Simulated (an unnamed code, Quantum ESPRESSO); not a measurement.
# The work function of Ir(111), 5 layers, one monolayer of Cl on top sites, level by level, part 2 of 6

Wanted: work functions and the surface dipole of Ir(111), 5 layers, one monolayer of Cl on top sites at several levels, with their cost.

Quantum ESPRESSO 7.5; plane-wave DFT, PBE, GBRV ultrasoft pseudopotentials; geometry and cross-check by the unnamed code with PAW datasets.

So far. Step 2 (Geometry from the unnamed code): The relaxation lowers the energy by 19 meV an atom. Held were the atoms numbered 1, 2 and 3; the forces quoted are those on the free ones.

## (3) Ground state

A dipole correction (tefield, dipfield, eamp = 0) lets each face keep its own vacuum level; its ramp sits in the vacuum at emaxpos, and symmetry is switched off.

Level of this step: plane-wave DFT, PBE, GBRV ultrasoft pseudopotentials (Quantum ESPRESSO 7.5).

Input file scf.in:

```
&control
  prefix = 'scf'
  outdir = './out'
  pseudo_dir = './pseudo'
  calculation = 'scf'
  tprnfor = .true.
  tefield = .true.
  dipfield = .true.
/
&system
  ibrav = 0
  nat = 6
  ntyp = 2
  ecutwfc = 40
  ecutrho = 200
  occupations = 'smearing'
  smearing = 'mv'
  degauss = 0.02
  edir = 3
  emaxpos = 0.97
  eopreg = 0.04
  eamp = 0.0
/
&electrons
  conv_thr = 1e-07
  mixing_beta = 0.4
  electron_maxstep = 120
  mixing_mode = 'local-TF'
/
ATOMIC_SPECIES
  Ir  192.2170  ir_pbe_v1.2.uspp.F.UPF
  Cl  35.4500  cl_pbe_v1.4.uspp.F.UPF
CELL_PARAMETERS angstrom
  2.71529003979442 0.00000000000000 0.00000000000000
  1.35764501989721 2.35151015310483 0.00000000000000
  0.00000000000000 0.00000000000000 27.86810013480000
ATOMIC_POSITIONS crystal
  Ir  0.666666666667 0.666666666667 0.297831569400
  Ir  0.000000000000 0.000000000000 0.377385791700
  Ir  0.333333333333 0.333333333333 0.456940014100
  Ir  0.666666666667 0.666666666667 0.538091287419
  Ir  0.000000000000 -0.000000000000 0.617296020539
  Cl  -0.000000000000 -0.000000000000 0.698636807541
K_POINTS automatic
  12 12 1 0 0 0
```

Command:

```sh
> OMP_NUM_THREADS=1 mpirun -n 4 pw.x -nk 4 -in scf.in > scf.out
```

Log:

```text
Program PWSCF v.7.5 starts
[citation notice left out]

     Parallel version (MPI & OpenMP), running on       4 processor cores
     Number of MPI processes:                 4
     Threads/MPI process:                     1

     MPI processes distributed on     1 nodes
[...]
Current dimensions of program PWSCF are:
     Max number of different atomic species (ntypx) = 10
     Max number of k-points (npk) =  40000
     Max angular momentum in pseudopotentials (lmaxx) =  4
     Presently no symmetry can be used with electric field

     K-points division:     npool     =       4
     Subspace diagonalization in iterative solution of the eigenvalue problem:
     a serial algorithm will be used

     G-vector sticks info
     --------------------
     sticks:   dense  smooth     PW     G-vecs:    dense   smooth      PW
     Sum         367     295     97                57507    41127    8249

     Using Slab Decomposition

     bravais-lattice index     =            0
     lattice parameter (alat)  =       5.1312  a.u.
     unit-cell volume          =    1200.7900 (a.u.)^3
     number of atoms/cell      =            6
     number of atomic types    =            2
     number of electrons       =        82.00
     number of Kohn-Sham states=           49
     kinetic-energy cutoff     =      40.0000  Ry
     charge density cutoff     =     200.0000  Ry
     scf convergence threshold =      1.0E-07
     mixing beta               =       0.4000
     number of iterations used =            8  local-TF  mixing
     Exchange-correlation=  SLA  PW   PBX  PBC
                           (   1   4   3   4   0   0   0)

     celldm(1)=   5.131155  celldm(2)=   0.000000  celldm(3)=   0.000000
     celldm(4)=   0.000000  celldm(5)=   0.000000  celldm(6)=   0.000000

     crystal axes: (cart. coord. in units of alat)
               a(1) = (   1.000000   0.000000   0.000000 )
               a(2) = (   0.500000   0.866025   0.000000 )
               a(3) = (   0.000000   0.000000  10.263397 )

     reciprocal axes: (cart. coord. in units 2 pi/alat)
               b(1) = (  1.000000 -0.577350  0.000000 )
               b(2) = (  0.000000  1.154701  0.000000 )
               b(3) = (  0.000000  0.000000  0.097434 )

     PseudoPot. # 1 for Ir read from file:
     ./pseudo/ir_pbe_v1.2.uspp.F.UPF
     Pseudo is Ultrasoft + core correction, Zval = 15.0
     Generated by new atomic code, or converted to UPF format
     Using radial grid of  983 points,  7 beta functions with:
                l(1) =   0
                l(2) =   0
                l(3) =   1
                l(4) =   1
                l(5) =   1
                l(6) =   2
                l(7) =   2
     Q(r) pseudized with  8 coefficients,  rinner =    1.400   1.400   1.400
                                                       1.400   1.400

     PseudoPot. # 2 for Cl read from file:
     ./pseudo/cl_pbe_v1.4.uspp.F.UPF
     Pseudo is Ultrasoft + core correction, Zval =  7.0
     Generated by new atomic code, or converted to UPF format
     Using radial grid of  909 points,  6 beta functions with:
                l(1) =   0
                l(2) =   0
                l(3) =   1
                l(4) =   1
                l(5) =   2
                l(6) =   2
     Q(r) pseudized with  8 coefficients,  rinner =    1.300   1.300   1.300
                                                       1.300   1.300

     atomic species   valence    mass     pseudopotential
     Ir               15.00   192.21700     Ir( 1.00)
     Cl                7.00    35.45000     Cl( 1.00)

     No symmetry found

   Cartesian axes

     site n.     atom                  positions (alat units)
         1        Ir     tau(   1) = (   1.0000000   0.5773503   3.0567637  )
         2        Ir     tau(   2) = (   0.0000000   0.0000000   3.8732603  )
         3        Ir     tau(   3) = (   0.5000000   0.2886751   4.6897569  )
         4        Ir     tau(   4) = (   1.0000000   0.5773503   5.5226446  )
         5        Ir     tau(   5) = (   0.0000000   0.0000000   6.3355542  )
         6        Cl     tau(   6) = (   0.0000000   0.0000000   7.1703870  )

     number of k points=    74  Marzari-Vanderbilt smearing, width (Ry)=  0.0200
                       cart. coord. in units 2pi/alat
        k(    1) = (   0.0000000   0.0000000   0.0000000), wk =   0.0138889
        k(    2) = (   0.0000000   0.0962250   0.0000000), wk =   0.0277778
        k(    3) = (   0.0000000   0.1924501   0.0000000), wk =   0.0277778
        k(    4) = (   0.0000000   0.2886751   0.0000000), wk =   0.0277778
        k(    5) = (   0.0000000   0.3849002   0.0000000), wk =   0.0277778
        k(    6) = (   0.0000000   0.4811252   0.0000000), wk =   0.0277778
        k(    7) = (   0.0000000  -0.5773503   0.0000000), wk =   0.0138889
        k(    8) = (   0.0833333  -0.0481125   0.0000000), wk =   0.0277778
        k(    9) = (   0.0833333   0.0481125   0.0000000), wk =   0.0277778
        k(   10) = (   0.0833333   0.1443376   0.0000000), wk =   0.0277778
[...]
k(   74) = (  -0.5000000  -0.2886751   0.0000000), wk =   0.0138889

     Dense  grid:    57507 G-vectors     FFT dimensions: (  24,  24, 240)

     Smooth grid:    41127 G-vectors     FFT dimensions: (  24,  24, 216)

     Initial potential from superposition of free atoms

     starting charge      79.4998, renormalised to      82.0000

     negative rho (up, down):  1.914E+00 0.000E+00

     Adding external electric field

     Computed dipole along edir(3) :
        Dipole               -2.7954 Ry au,         -7.1051 Debye
        Dipole field         -0.0293 Ry au,

        Potential amp.        2.9579 Ry
        Total length         50.5566 bohr

     Starting wfcs are   64 randomized atomic wfcs

     Self-consistent Calculation

     iteration #  1     ecut=    40.00 Ry     beta= 0.40
     Davidson diagonalization with overlap
     ethr =  1.00E-02,  avg # of iterations = 10.4

     negative rho (up, down):  2.216E+00 0.000E+00

     Adding external electric field

     Computed dipole along edir(3) :
        Dipole               19.2747 Ry au,         48.9913 Debye
        Dipole field          0.2017 Ry au,

        Potential amp.      -20.3956 Ry
        Total length         50.5566 bohr

[...]
total energy              =    -942.08008636 Ry
     estimated scf accuracy    <       0.00699586 Ry

     iteration #108     ecut=    40.00 Ry     beta= 0.40
[...]
negative rho (up, down):  1.614E+00 0.000E+00

[...]
Dipole                0.0403 Ry au,          0.1024 Debye
[...]
total energy              =    -942.08014249 Ry
     estimated scf accuracy    <       0.00060031 Ry

     iteration #109     ecut=    40.00 Ry     beta= 0.40
[...]
negative rho (up, down):  1.613E+00 0.000E+00

[...]
Dipole                0.0434 Ry au,          0.1103 Debye
[...]
total energy              =    -942.08012870 Ry
     estimated scf accuracy    <       0.00091683 Ry

     iteration #110     ecut=    40.00 Ry     beta= 0.40
[...]
negative rho (up, down):  1.613E+00 0.000E+00

[...]
Dipole                0.0438 Ry au,          0.1114 Debye
[...]
total energy              =    -942.08013509 Ry
     estimated scf accuracy    <       0.00000441 Ry

     iteration #111     ecut=    40.00 Ry     beta= 0.40
[...]
negative rho (up, down):  1.613E+00 0.000E+00

[...]
Dipole                0.0448 Ry au,          0.1139 Debye
[...]
total energy              =    -942.08013479 Ry
     estimated scf accuracy    <       0.00001322 Ry

     iteration #112     ecut=    40.00 Ry     beta= 0.40
[...]
negative rho (up, down):  1.613E+00 0.000E+00

[...]
Dipole                0.0454 Ry au,          0.1155 Debye
[...]
total energy              =    -942.08013466 Ry
     estimated scf accuracy    <       0.00000726 Ry

     iteration #113     ecut=    40.00 Ry     beta= 0.40
[...]
negative rho (up, down):  1.613E+00 0.000E+00

[...]
Dipole                0.0455 Ry au,          0.1157 Debye
[...]
total energy              =    -942.08013472 Ry
     estimated scf accuracy    <       0.00000264 Ry

     iteration #114     ecut=    40.00 Ry     beta= 0.40
[...]
negative rho (up, down):  1.613E+00 0.000E+00

[...]
Dipole                0.0458 Ry au,          0.1163 Debye
[...]
End of self-consistent calculation

          k = 0.0000 0.0000 0.0000 (  5087 PWs)   bands (ev):

   -42.0295 -41.8969 -41.6280 -41.4318 -41.4317 -41.4192 -41.4051 -41.4051
   -41.2751 -41.2751 -41.2149 -41.2149 -41.0305 -40.9003 -40.9003  -9.9936
    -2.5644  -1.6432  -0.4560   0.0811   0.2715   1.2317   3.8570   3.9936
     4.1923   4.1923   4.3999   4.3999   4.4200   4.4200   4.5110   4.7591
     4.7591   5.0417   5.0417   5.7585   6.6286   6.6286   6.8263   6.8263
     7.2130   7.2130   7.8496   7.9346   7.9346   8.6401   8.6401   9.1703
     9.1703

          k = 0.0000 0.0962 0.0000 (  5085 PWs)   bands (ev):

   -42.0157 -41.8898 -41.6344 -41.4796 -41.4430 -41.4425 -41.4157 -41.4141
   -41.3130 -41.2841 -41.2532 -41.2242 -41.0273 -40.9399 -40.9099  -9.8663
    -2.2962  -1.3869  -0.1993   0.3438   0.5375   1.3307   3.6369   3.7924
     3.9939   4.2170   4.3110   4.3980   4.4546   4.5505   4.6377   4.7272
     4.9386   4.9520   5.2406   5.3296   6.2894   6.4176   6.6879   6.7956
     6.9727   7.2543   7.4239   7.9305   8.2728   8.6410   8.8128   9.0838
     9.7368

          k = 0.0000 0.1925 0.0000 (  5081 PWs)   bands (ev):

   -41.9774 -41.8730 -41.6719 -41.5878 -41.5252 -41.4718 -41.4445 -41.4350
   -41.4102 -41.3467 -41.3087 -41.2493 -41.0503 -41.0162 -40.9362  -9.4956
    -1.5536  -0.7035   0.4453   1.0091   1.2239   1.6055   3.0400   3.4219
     3.4905   3.7443   3.9908   4.2584   4.5745   4.6657   4.8183   4.9573
     5.0400   5.2385   5.3967   5.6411   5.7899   6.0490   6.2437   6.5849
     6.7269   7.2027   7.2767   7.8919   8.1184   8.5948   8.9451   9.4705
    11.0589

          k = 0.0000 0.2887 0.0000 (  5121 PWs)   bands (ev):

   -41.9280 -41.8641 -41.7773 -41.7274 -41.5978 -41.5411 -41.5118 -41.4959
   -41.4834 -41.4128 -41.3423 -41.2836 -41.1900 -41.0087 -40.9719  -8.9204
    -0.5631   0.1034   0.9774   1.4517   1.7910   2.0017   2.3937   2.8701
     3.2144   3.4178   3.6510   4.0730   4.4638   4.5668   4.8385   4.8891
     5.2201   5.4049   5.7605   5.8452   6.1609   6.3323   6.5910   6.7267
     7.0759   7.1335   7.4403   7.8426   8.4733   8.5699   8.9136  10.3041
    12.1187

          k = 0.0000 0.3849 0.0000 (  5161 PWs)   bands (ev):

   -41.9464 -41.9160 -41.8609 -41.8266 -41.6732 -41.6450 -41.5514 -41.5432
   -41.5219 -41.4468 -41.3761 -41.3217 -41.3177 -41.0075 -41.0002  -8.2279
     0.1676   0.6101   0.9233   1.3296   1.5791   1.7721   1.9624   2.3236
     2.6857   3.3802   3.8829   4.3271   4.3949   4.6621   4.7872   5.2436
     5.5235   5.9988   6.1697   6.1781   6.8809   7.3271   7.4130   7.6341
     7.6427   7.8982   8.1187   8.2205   8.4659   8.9518   9.0649  11.0330
    12.9323

          k = 0.0000 0.4811 0.0000 (  5161 PWs)   bands (ev):

   -42.0410 -41.9983 -41.9371 -41.8346 -41.7186 -41.6601 -41.5803 -41.5724
   -41.5497 -41.4762 -41.4060 -41.4008 -41.3425 -41.0334 -40.9941  -7.5989
     0.2973   0.5153   0.7144   0.9785   1.1603   1.2973   1.6638   1.9794
     2.7951   3.1947   3.8462   4.0656   4.4554   5.0161   5.0855   5.3144
     6.1089   6.5115   6.9858   7.1502   7.6845   7.9313   8.5022   8.6146
     8.7259   8.7328   8.9415   9.0499   9.2011   9.2645   9.5655  11.5556
    13.5560

[...]
the Fermi energy is     7.9708 ev

!    total energy              =    -942.08013474 Ry
     estimated scf accuracy    <          7.1E-09 Ry
     smearing contrib. (-TS)   =       0.00121955 Ry
     internal energy E=F+TS    =    -942.08135429 Ry

     The total energy is F=E-TS. E is the sum of the following terms:
     one-electron contribution =  -10114.11006464 Ry
     hartree contribution      =    5085.95609730 Ry
     xc contribution           =    -261.43953111 Ry
     ewald contribution        =    4347.51212224 Ry
     electric field correction =       0.00002191 Ry

     convergence has been achieved in 114 iterations

     negative rho (up, down):  1.613E+00 0.000E+00

     Forces acting on atoms (cartesian axes, Ry/au):

     atom    1 type  1   force =     0.00000012    0.00000023    0.00482842
     atom    2 type  1   force =     0.00000040    0.00000009   -0.00559666
     atom    3 type  1   force =    -0.00000015   -0.00000048    0.00090096
     atom    4 type  1   force =     0.00000006   -0.00000005    0.00058004
     atom    5 type  1   force =    -0.00000026    0.00000014   -0.00104533
     atom    6 type  2   force =    -0.00000016    0.00000007    0.00033257

     Total force =     0.007549     Total SCF correction =     0.000588

[...]
=------------------------------------------------------------------------------=
   JOB DONE.
=------------------------------------------------------------------------------=
[key lines of the parts left out:]
Dipole field          0.0005 Ry au,
```

Hardware: 4 MPI ranks of Arm Neoverse V2, shared host.

Read from the output:

| Item | Value |
| --- | --- |
| free energy | -12817.6532 eV |
| Fermi energy | 7.971 eV |
| dipole along the normal | 0.02421 e·Å |

The run needed 114 iterations to bring the estimated error under 1e-07 Ry; the largest force on any atom, held or free, is 0.14 eV/Å.

## (4) Potential by pp.x

plot_num = 11 writes the bare and Hartree potential. It leaves out exchange and correlation, which fade slowly, so it flattens close to the surface.

Input file pot.in:

```
&inputpp
  prefix = 'scf'
  outdir = './out'
  filplot = 'pot.dat'
  plot_num = 11
/
```

Command:

```sh
> OMP_NUM_THREADS=1 mpirun -n 4 pp.x -in pot.in > pot.out
```

Log:

```text
[banner, memory and clock lines left out]
Program POST-PROC v.7.5 starts

          URL

     ./out/scf.save/

     IMPORTANT: XC functional enforced from input :
     Exchange-correlation= PBE
                           (   1   4   3   4   0   0   0)
     Any further DFT definition will be discarded
     Please, verify this is what you really want

     negative rho (up, down):  1.613E+00 0.000E+00

     Adding external electric field

     Computed dipole along edir(3) :
        Dipole                0.0458 Ry au,          0.1163 Debye
        Dipole field          0.0005 Ry au,

        Potential amp.       -0.0484 Ry
        Total length         50.5566 bohr

     Calling punch_plot, plot_num =  11

     Adding external electric field

     Computed dipole along edir(3) :
        Dipole                0.0458 Ry au,          0.1163 Debye
        Dipole field          0.0005 Ry au,

        Potential amp.       -0.0484 Ry
        Total length         50.5566 bohr

     Writing data to file  pot.dat
     Message from routine chdens:
     namelist plot not found or invalid, exiting
```

Numbers from this step:

| Property | Result |
| --- | --- |
| work function of the upper face | 4.799 eV |
| slope of the potential above | 4.69e-5 eV/Å |
| upper vacuum line continued to the top atoms, over the Fermi level | 4.798 eV |
| slope of the potential below | -1.36e-4 eV/Å |
| lower vacuum line continued to the bottom atoms, over the Fermi level | 5.484 eV |

The potential energy, planar mean oscillates, so the rows of the table below give means over windows of 2.26 Å about each position, cut where the curve ends. Its maxima inside the range that stand out by 2 % of the span (Å: eV): 9.4: -1.62, 11.6: -1.87, 13.8: -1.48, 16.1: -2.02, 18.5: 0.659. Its minima: 8.4: -26.6, 10.6: -27.1, 12.8: -27.0, 15.0: -27.2, 17.2: -27.0, 19.5: -22.6.

Electrostatic potential energy of an electron, with the sawtooth; zero at the Fermi level. Potential energy, planar mean against z; means over each step:

```csv
z (Å),"potential energy, planar mean (eV)"
1.13,5.47
3.39,5.48
5.65,5.27
7.91,-12.0
10.17,-13.9
12.43,-13.9
14.69,-13.8
16.95,-13.8
19.21,-8.21
21.47,4.39
23.73,4.80
25.99,4.80
```

Electrostatic potential energy in the ca plane at fractional y = 0.000, with atoms of Ir and Cl within 0.2 Å of it. With pseudopotentials it is smooth inside the atoms' cores, unlike the true potential.

Ten even steps from '0' (-88 eV) to '9' (5 eV), each cell a mean:
```
00389999999999998400168710279999999999999999
23689988999988998633589864689999999999999999
77899877899877899887899998999999999999999999
99999866899866799999999999999999999999999999
88999866899866899988999999999999999999999999
55799888899988899755689977899999999999999999
01489999999999998510278720389999999999999999
00279999999999997300068600069999999999999999
```
Columns run along c (16.0 Å, from fractional 0.37 to 0.95 of the cell; values clipped at the 3rd and 97th percentile), rows up along a (2.7 Å). Atoms in or near the plane, at fractional coordinates: Ir at (0.38, 0.00), Ir at (0.62, 0.00), Cl at (0.70, 0.00).

The vacuum is flat to 0.1 meV/Å, so its level is well defined. Inside the slab the curve depends on the local part of the pseudopotentials; only the vacuum level has a meaning of its own.

## (5) Macroscopic average

A running mean over one period damps the atomic wiggles and leaves the mean of this pseudopotential's potential.

Input file avg.in:

```
1
pot.dat
1.0
503
3
4.1895701251
```

Command:

```sh
> OMP_NUM_THREADS=1 average.x < avg.in > avg.out
```

Log:

```text
[banner, memory and clock lines left out]
Program AVERAGE v.7.5 starts

          URL

     Reading header from file  pot.dat
     Reading data from file  pot.dat
     Output written to file avg.dat

[...]
```

Read from the output:

```
average.x's running mean inside the slab, on the run's own zero                  : -6.157 eV
mean potential by an exact Fourier window inside the slab, on the run's own zero : -6.157 eV
```

The potential energy (planar mean) oscillates, so the rows of the table below give means over windows of 2.24 Å about each position, cut where the curve ends. Its maxima inside the range that stand out by 2 % of the span (Å: eV): 9.4: -1.63, 11.6: -1.86, 13.9: -1.44, 16.1: -1.99, 18.4: 0.653. Its minima: 8.3: -26.7, 10.5: -27.2, 12.7: -27.0, 15.0: -27.2, 17.2: -26.9, 19.4: -22.7.

Electrostatic potential energy of an electron, with the sawtooth; zero at the Fermi level; window 2.2170 Å. Table of potential energy by z; means over each step:

```csv
z (Å),planar mean (eV),running mean (eV)
1.12,5.47,5.43
3.36,5.48,5.48
5.60,5.31,4.87
7.84,-11.7,-9.37
10.08,-14.0,-14.1
12.32,-14.0,-14.0
14.56,-13.9,-13.9
16.80,-14.0,-13.8
19.04,-8.64,-8.89
21.28,4.02,2.17
23.52,4.80,4.80
25.76,4.80,4.82
```

Where the running mean is not flat inside, average.x's window, rounded to the grid, doesn't match the spacings there.

(Continued in part 3 of 6.)

[Logs are printed without paths, hosts, clocks, repeated set-up lines and the standing remarks that a program may print on its own settings, such as how far it seeks lower states.]

[Hosts, paths, dates, database ids (printed as entryN), source tags and the programs' standing remarks are cut or masked in the printed files.]

[Maps of the electrostatic potential energy from the unnamed code leave out the sawtooth potential of an applied field or a dipole correction, so their vacuum need not be flat; planar profiles and work functions include it.]
